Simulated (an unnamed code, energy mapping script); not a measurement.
**MnO in the rock-salt structure: energy mapping under PBE+U (4.8 eV)**

Wanted: the magnetic order of MnO in the rock-salt structure, its couplings and an estimate of its ordering temperature, by PBE+U (4.8 eV).

Calculated with the unnamed code; PBE with U = 4.8 eV on Mn d, ortho-atomic projectors, SCF threshold 1e-05 eV, k-point spacing 0.4 1/Å; plane waves, U on orthogonalised atomic orbitals unless named otherwise, collinear spin, no spin–orbit coupling.

This is a report of a sequence of runs, with most program output left out.

## 1. Set-up

Symmetry: Fm-3m, No. 225, cubic system. Conventional cell: a = 4.539 Å, b = 4.539 Å, c = 4.539 Å, α = 90.00°, β = 90.00°, γ = 90.00°. Mn has 6 O at 2.27 Å nearest. O has 6 Mn at 2.27 Å nearest. rocksalt prototype, lattice guessed from radii. Farther neighbours and most contacts between anions are not listed.

This cell was built for the study (rocksalt prototype, lattice guessed from radii), not taken from an experiment; the compound need not form in this structure.

The cell was relaxed beforehand in the unnamed code under PBE with U = 4 eV on Mn d, ortho-atomic projectors, from parallel moments.

A Hubbard U penalises fractional filling of the shell. It raises the cost of virtual hops to the neighbours, so couplings that rest on such hops usually weaken. Settings are also changed on purpose: SCF threshold 1e-05 eV, k-point spacing 0.4 1/Å.

## 2. One set of occupation matrices for all orders

A corrected shell can settle in several orbital fillings. One parallel run, with an occupation width a fifth wider than the orders use, therefore is to supply the occupation matrices. All orders start from them.

input.yaml

```yaml
crystal:
  lattice:
    - [0.0, 2.269462111, 2.269462111]
    - [2.269462111, 0.0, 2.269462111]
    - [2.269462111, 2.269462111, 0.0]
  atoms:
    - { symbol: Mn, position: [0.0, 0.0, 0.0], spin: 4.5 }
    - { symbol: O, position: [0.5, 0.5, 0.5] }
magnetization:
  spin_polarized: true
kpoints:
  mp_grid: { grid: [6, 6, 6] }
hamiltonian:
  xc: pbe
  hubbard:
    sites: [{ species: Mn, l: d, u_eff: 4.8 }]
    projectors: ortho-atomic
scf:
  occupations: { method: fermi_dirac, width: 0.06 }
  convergence: { dr2_threshold: 1.0e-05 }
output:
  eigenvalues: true
```

Command:

```bash
> dft run input.yaml --threads 4 --pin off --max-ram 8192MiB --backend cpu --events-out ev --progress --plain --runs-dir out
```

Elapsed: 0.55 s, on 4 threads of Arm Neoverse V2, shared host; peak memory 0.26 GiB; 1.4 s of CPU time.

Residual by cycle:

cycle, log10 residual and a bar from the least value:
```
        1        0.7 ##############################
        2       -0.3 ##########################
        3       -1.1 ########################
        4       -1.9 #####################
        5       -2.2 ####################
        6       -2.0 #####################
        7       -4.2 #############
        8       -6.0 #######
        9       -6.9 ####
       10       -7.9
```

The run finished with changed settings (dr2 = 1e-05 and spacing = 0.4); it serves as a test.

## 3. Parallel start in cell A (4 atoms)

The parallel order is the zero of energy for this cell and mesh.

input.yaml

```yaml
crystal:
  lattice:
    - [0.0, -2.269462111, -2.269462111]
    - [0.0, 2.269462111, -2.269462111]
    - [4.538924222, 0.0, 0.0]
  atoms:
    - { symbol: Mn, position: [0.5, 0.5, 0.5], spin: 4.5 }
    - { symbol: Mn, position: [0.0, 0.0, 0.0], spin: 4.5 }
    - { symbol: O, position: [0.5, 0.5, 0.0] }
    - { symbol: O, position: [0.0, 0.0, 0.5] }
magnetization:
  spin_polarized: true
kpoints:
  mp_grid: { grid: [5, 5, 4] }
hamiltonian:
  xc: pbe
  hubbard:
    sites:
      - { species: Mn, l: d, u_eff: 4.8 }
      - { site: 0, l: d, u_eff: 4.8, starting_ns: [{ spin: up, occupation_matrix: mn1_major }, { spin: down, occupation_matrix: mn1_minor }] }
      - { site: 1, l: d, u_eff: 4.8, starting_ns: [{ spin: up, occupation_matrix: mn1_major }, { spin: down, occupation_matrix: mn1_minor }] }
    projectors: ortho-atomic
    occupation_matrices:
      mn1_major:
        matrix:
          - [0.995, 0.0, 0.0, 0.0, 0.0]
          - [0.0, 0.999, 0.0, 0.0, 0.0]
          - [0.0, 0.0, 0.999, 0.0, 0.0]
          - [0.0, 0.0, 0.0, 0.995, 0.0]
          - [0.0, 0.0, 0.0, 0.0, 0.999]
      mn1_minor:
        matrix:
          - [0.084, 0.0, 0.0, 0.0, 0.0]
          - [0.0, 0.027, 0.0, 0.0, 0.0]
          - [0.0, 0.0, 0.027, 0.0, 0.0]
          - [0.0, 0.0, 0.0, 0.084, 0.0]
          - [0.0, 0.0, 0.0, 0.0, 0.027]
scf:
  occupations: { method: fermi_dirac, width: 0.05 }
  convergence: { dr2_threshold: 1.0e-05 }
output:
  eigenvalues: true
```

It took 1.1 s on 4 threads; peak memory 0.31 GiB; 3.7 s of CPU time.

The run ends ferromagnetic.

## 4. Compensated +− start in cell A (4 atoms)

This order reverses 8 of the 12 neighbours at 3.21 Å, 0 of the 6 neighbours at 4.54 Å and 16 of the 24 neighbours at 5.56 Å, counted for an average magnetic atom.

Edit input.yaml of step 3 so:

```diff
@@ -7,3 +7,3 @@
     - { symbol: Mn, position: [0.5, 0.5, 0.5], spin: 4.5 }
-    - { symbol: Mn, position: [0.0, 0.0, 0.0], spin: 4.5 }
+    - { symbol: Mn, position: [0.0, 0.0, 0.0], spin: -4.5 }
     - { symbol: O, position: [0.5, 0.5, 0.0] }
@@ -20,3 +20,3 @@
       - { site: 0, l: d, u_eff: 4.8, starting_ns: [{ spin: up, occupation_matrix: mn1_major }, { spin: down, occupation_matrix: mn1_minor }] }
-      - { site: 1, l: d, u_eff: 4.8, starting_ns: [{ spin: up, occupation_matrix: mn1_major }, { spin: down, occupation_matrix: mn1_minor }] }
+      - { site: 1, l: d, u_eff: 4.8, starting_ns: [{ spin: up, occupation_matrix: mn1_minor }, { spin: down, occupation_matrix: mn1_major }] }
     projectors: ortho-atomic
```

It took 0.72 s on 4 threads; peak memory 0.32 GiB.

The run ends antiferromagnetic, 40.49 meV a magnetic atom below the parallel order of its cell.

## 5. Run 3 (parallel; cell B, 4 atoms)

A new cell needs its own zero of energy.

This run holds the same structure in another cell (c 4.539 → 5.559 Å, α 90.0 → 73.2°, β 90.0 → 73.2°, γ 90.0 → 60.0°).

input.yaml

```yaml
crystal:
  lattice:
    - [0.0, -2.269462111, -2.269462111]
    - [-2.269462111, 0.0, -2.269462111]
    - [2.269462111, 2.269462111, -4.538924222]
  atoms:
    - { symbol: Mn, position: [0.5, 0.5, 0.5], spin: 4.5 }
    - { symbol: Mn, position: [0.0, 0.0, 0.0], spin: 4.5 }
    - { symbol: O, position: [0.75, 0.75, 0.75] }
    - { symbol: O, position: [0.25, 0.25, 0.25] }
magnetization:
  spin_polarized: true
kpoints:
  mp_grid: { grid: [6, 6, 6] }
hamiltonian:
  xc: pbe
  hubbard:
    sites:
      - { species: Mn, l: d, u_eff: 4.8 }
      - { site: 0, l: d, u_eff: 4.8, starting_ns: [{ spin: up, occupation_matrix: mn1_major }, { spin: down, occupation_matrix: mn1_minor }] }
      - { site: 1, l: d, u_eff: 4.8, starting_ns: [{ spin: up, occupation_matrix: mn1_major }, { spin: down, occupation_matrix: mn1_minor }] }
    projectors: ortho-atomic
    occupation_matrices:
      mn1_major:
        matrix:
          - [0.995, 0.0, 0.0, 0.0, 0.0]
          - [0.0, 0.999, 0.0, 0.0, 0.0]
          - [0.0, 0.0, 0.999, 0.0, 0.0]
          - [0.0, 0.0, 0.0, 0.995, 0.0]
          - [0.0, 0.0, 0.0, 0.0, 0.999]
      mn1_minor:
        matrix:
          - [0.084, 0.0, 0.0, 0.0, 0.0]
          - [0.0, 0.027, 0.0, 0.0, 0.0]
          - [0.0, 0.0, 0.027, 0.0, 0.0]
          - [0.0, 0.0, 0.0, 0.084, 0.0]
          - [0.0, 0.0, 0.0, 0.0, 0.027]
scf:
  occupations: { method: fermi_dirac, width: 0.05 }
  convergence: { dr2_threshold: 1.0e-05 }
output:
  eigenvalues: true
```

Elapsed: 1.6 s, on 4 threads; peak memory 0.36 GiB.

The run ends ferromagnetic. For each magnetic atom its energy differs from the parallel run of the first cell by -1.10 meV, an error that one common reference would have brought in.

## 6. Compensated +− start in cell B (4 atoms)

This order reverses 6 of the 12 neighbours at 3.21 Å, 6 of the 6 neighbours at 4.54 Å and 12 of the 24 neighbours at 5.56 Å, counted for an average magnetic atom.

Edit input.yaml of step 5 so:

```diff
@@ -7,3 +7,3 @@
     - { symbol: Mn, position: [0.5, 0.5, 0.5], spin: 4.5 }
-    - { symbol: Mn, position: [0.0, 0.0, 0.0], spin: 4.5 }
+    - { symbol: Mn, position: [0.0, 0.0, 0.0], spin: -4.5 }
     - { symbol: O, position: [0.75, 0.75, 0.75] }
@@ -20,3 +20,3 @@
       - { site: 0, l: d, u_eff: 4.8, starting_ns: [{ spin: up, occupation_matrix: mn1_major }, { spin: down, occupation_matrix: mn1_minor }] }
-      - { site: 1, l: d, u_eff: 4.8, starting_ns: [{ spin: up, occupation_matrix: mn1_major }, { spin: down, occupation_matrix: mn1_minor }] }
+      - { site: 1, l: d, u_eff: 4.8, starting_ns: [{ spin: up, occupation_matrix: mn1_minor }, { spin: down, occupation_matrix: mn1_major }] }
     projectors: ortho-atomic
```

Wall time 1.1 s (4 threads); peak memory 0.36 GiB; 3.8 s of CPU time.

The run ends antiferromagnetic, 48.05 meV a magnetic atom below the parallel order of its cell.

## 7. Run 5 (parallel; cell C, 6 atoms)

The parallel order again, as the reference for this cell.

input.yaml

```yaml
crystal:
  lattice:
    - [0.0, -2.269462111, -2.269462111]
    - [-4.538924222, 0.0, 0.0]
    - [2.269462111, 4.538924222, -2.269462111]
  atoms:
    - { symbol: Mn, position: [0.666666667, 0.666666667, 0.333333333], spin: 4.5 }
    - { symbol: Mn, position: [0.333333333, 0.333333333, 0.666666667], spin: 4.5 }
    - { symbol: Mn, position: [0.0, 0.0, 0.0], spin: 4.5 }
    - { symbol: O, position: [0.666666667, 0.166666667, 0.333333333] }
    - { symbol: O, position: [0.333333333, 0.833333333, 0.666666667] }
    - { symbol: O, position: [0.0, 0.5, 0.0] }
magnetization:
  spin_polarized: true
kpoints:
  mp_grid: { grid: [6, 6, 6] }
hamiltonian:
  xc: pbe
  hubbard:
    sites:
      - { species: Mn, l: d, u_eff: 4.8 }
      - { site: 0, l: d, u_eff: 4.8, starting_ns: [{ spin: up, occupation_matrix: mn1_major }, { spin: down, occupation_matrix: mn1_minor }] }
      - { site: 1, l: d, u_eff: 4.8, starting_ns: [{ spin: up, occupation_matrix: mn1_major }, { spin: down, occupation_matrix: mn1_minor }] }
      - { site: 2, l: d, u_eff: 4.8, starting_ns: [{ spin: up, occupation_matrix: mn1_major }, { spin: down, occupation_matrix: mn1_minor }] }
    projectors: ortho-atomic
    occupation_matrices:
      mn1_major:
        matrix:
          - [0.995, 0.0, 0.0, 0.0, 0.0]
          - [0.0, 0.999, 0.0, 0.0, 0.0]
          - [0.0, 0.0, 0.999, 0.0, 0.0]
          - [0.0, 0.0, 0.0, 0.995, 0.0]
          - [0.0, 0.0, 0.0, 0.0, 0.999]
      mn1_minor:
        matrix:
          - [0.084, 0.0, 0.0, 0.0, 0.0]
          - [0.0, 0.027, 0.0, 0.0, 0.0]
          - [0.0, 0.0, 0.027, 0.0, 0.0]
          - [0.0, 0.0, 0.0, 0.084, 0.0]
          - [0.0, 0.0, 0.0, 0.0, 0.027]
scf:
  occupations: { method: fermi_dirac, width: 0.05 }
  convergence: { dr2_threshold: 1.0e-05 }
output:
  eigenvalues: true
```

It took 5.4 s on 4 threads; peak memory 0.53 GiB; 20 s of CPU time.

The run ends ferromagnetic. For each magnetic atom its energy differs from the parallel run of the first cell by -1.59 meV, an error that one common reference would have brought in.

## 8. Uncompensated ++− start in cell C (6 atoms)

This order reverses 6.67 of the 12 neighbours at 3.21 Å, 2.67 of the 6 neighbours at 4.54 Å and 8 of the 24 neighbours at 5.56 Å, counted for an average magnetic atom.

Edit input.yaml of step 7 so:

```diff
@@ -8,3 +8,3 @@
     - { symbol: Mn, position: [0.333333333, 0.333333333, 0.666666667], spin: 4.5 }
-    - { symbol: Mn, position: [0.0, 0.0, 0.0], spin: 4.5 }
+    - { symbol: Mn, position: [0.0, 0.0, 0.0], spin: -4.5 }
     - { symbol: O, position: [0.666666667, 0.166666667, 0.333333333] }
@@ -23,3 +23,3 @@
       - { site: 1, l: d, u_eff: 4.8, starting_ns: [{ spin: up, occupation_matrix: mn1_major }, { spin: down, occupation_matrix: mn1_minor }] }
-      - { site: 2, l: d, u_eff: 4.8, starting_ns: [{ spin: up, occupation_matrix: mn1_major }, { spin: down, occupation_matrix: mn1_minor }] }
+      - { site: 2, l: d, u_eff: 4.8, starting_ns: [{ spin: up, occupation_matrix: mn1_minor }, { spin: down, occupation_matrix: mn1_major }] }
     projectors: ortho-atomic
```

Elapsed: 5.6 s, on 4 threads; peak memory 0.55 GiB.

The run ends ferrimagnetic, 42.98 meV a magnetic atom below the parallel order of its cell.

## 9. Order 7: parallel, cell D of 6 atoms

This run holds the same structure in another cell (b 4.539 → 3.210 Å, c 5.559 → 7.177 Å, α 114.1 → 102.9°, β 106.8 → 102.9°).

input.yaml

```yaml
crystal:
  lattice:
    - [0.0, 2.269462111, 2.269462111]
    - [0.0, 2.269462111, -2.269462111]
    - [-6.808386333, -2.269462111, 0.0]
  atoms:
    - { symbol: Mn, position: [0.0, 0.0, 0.0], spin: 4.5 }
    - { symbol: Mn, position: [0.333333333, 0.333333333, 0.666666667], spin: 4.5 }
    - { symbol: Mn, position: [0.666666667, 0.666666667, 0.333333333], spin: 4.5 }
    - { symbol: O, position: [0.833333333, 0.833333333, 0.666666667] }
    - { symbol: O, position: [0.166666667, 0.166666667, 0.333333333] }
    - { symbol: O, position: [0.5, 0.5, 0.0] }
magnetization:
  spin_polarized: true
kpoints:
  mp_grid: { grid: [6, 6, 6] }
hamiltonian:
  xc: pbe
  hubbard:
    sites:
      - { species: Mn, l: d, u_eff: 4.8 }
      - { site: 0, l: d, u_eff: 4.8, starting_ns: [{ spin: up, occupation_matrix: mn1_major }, { spin: down, occupation_matrix: mn1_minor }] }
      - { site: 1, l: d, u_eff: 4.8, starting_ns: [{ spin: up, occupation_matrix: mn1_major }, { spin: down, occupation_matrix: mn1_minor }] }
      - { site: 2, l: d, u_eff: 4.8, starting_ns: [{ spin: up, occupation_matrix: mn1_major }, { spin: down, occupation_matrix: mn1_minor }] }
    projectors: ortho-atomic
    occupation_matrices:
      mn1_major:
        matrix:
          - [0.995, 0.0, 0.0, 0.0, 0.0]
          - [0.0, 0.999, 0.0, 0.0, 0.0]
          - [0.0, 0.0, 0.999, 0.0, 0.0]
          - [0.0, 0.0, 0.0, 0.995, 0.0]
          - [0.0, 0.0, 0.0, 0.0, 0.999]
      mn1_minor:
        matrix:
          - [0.084, 0.0, 0.0, 0.0, 0.0]
          - [0.0, 0.027, 0.0, 0.0, 0.0]
          - [0.0, 0.0, 0.027, 0.0, 0.0]
          - [0.0, 0.0, 0.0, 0.084, 0.0]
          - [0.0, 0.0, 0.0, 0.0, 0.027]
scf:
  occupations: { method: fermi_dirac, width: 0.05 }
  convergence: { dr2_threshold: 1.0e-05 }
output:
  eigenvalues: true
```

It took 3.6 s on 4 threads; peak memory 0.46 GiB; 13 s of CPU time.

The run ends ferromagnetic. For each magnetic atom its energy differs from the parallel run of the first cell by -1.17 meV, an error that one common reference would have brought in.

## 10. Order 8: uncompensated ++−, cell D of 6 atoms

This order reverses 5.33 of the 12 neighbours at 3.21 Å, 1.33 of the 6 neighbours at 4.54 Å and 16 of the 24 neighbours at 5.56 Å, counted for an average magnetic atom.

Edit input.yaml of step 9 so:

```diff
@@ -8,3 +8,3 @@
     - { symbol: Mn, position: [0.333333333, 0.333333333, 0.666666667], spin: 4.5 }
-    - { symbol: Mn, position: [0.666666667, 0.666666667, 0.333333333], spin: 4.5 }
+    - { symbol: Mn, position: [0.666666667, 0.666666667, 0.333333333], spin: -4.5 }
     - { symbol: O, position: [0.833333333, 0.833333333, 0.666666667] }
@@ -23,3 +23,3 @@
       - { site: 1, l: d, u_eff: 4.8, starting_ns: [{ spin: up, occupation_matrix: mn1_major }, { spin: down, occupation_matrix: mn1_minor }] }
-      - { site: 2, l: d, u_eff: 4.8, starting_ns: [{ spin: up, occupation_matrix: mn1_major }, { spin: down, occupation_matrix: mn1_minor }] }
+      - { site: 2, l: d, u_eff: 4.8, starting_ns: [{ spin: up, occupation_matrix: mn1_minor }, { spin: down, occupation_matrix: mn1_major }] }
     projectors: ortho-atomic
```

Elapsed: 3.7 s, on 4 threads; peak memory 0.48 GiB.

The run ends ferrimagnetic, 32.13 meV a magnetic atom below the parallel order of its cell.

[end of part 1 of 2]

[Logs and program files are shortened in this print: banners, set-up blocks, solver, clock and traceback lines can be left out without a mark of their own.]

[Logs are printed without paths, hosts, clocks, repeated set-up lines and the standing remarks that a program may print on its own settings, such as how far it seeks lower states.]

[Hosts, paths, dates, database ids (printed as entryN), source tags and the programs' standing remarks are cut or masked in the printed files.]

[Where a cell is said to come from a database of computed structures, the database is the Materials Project.]
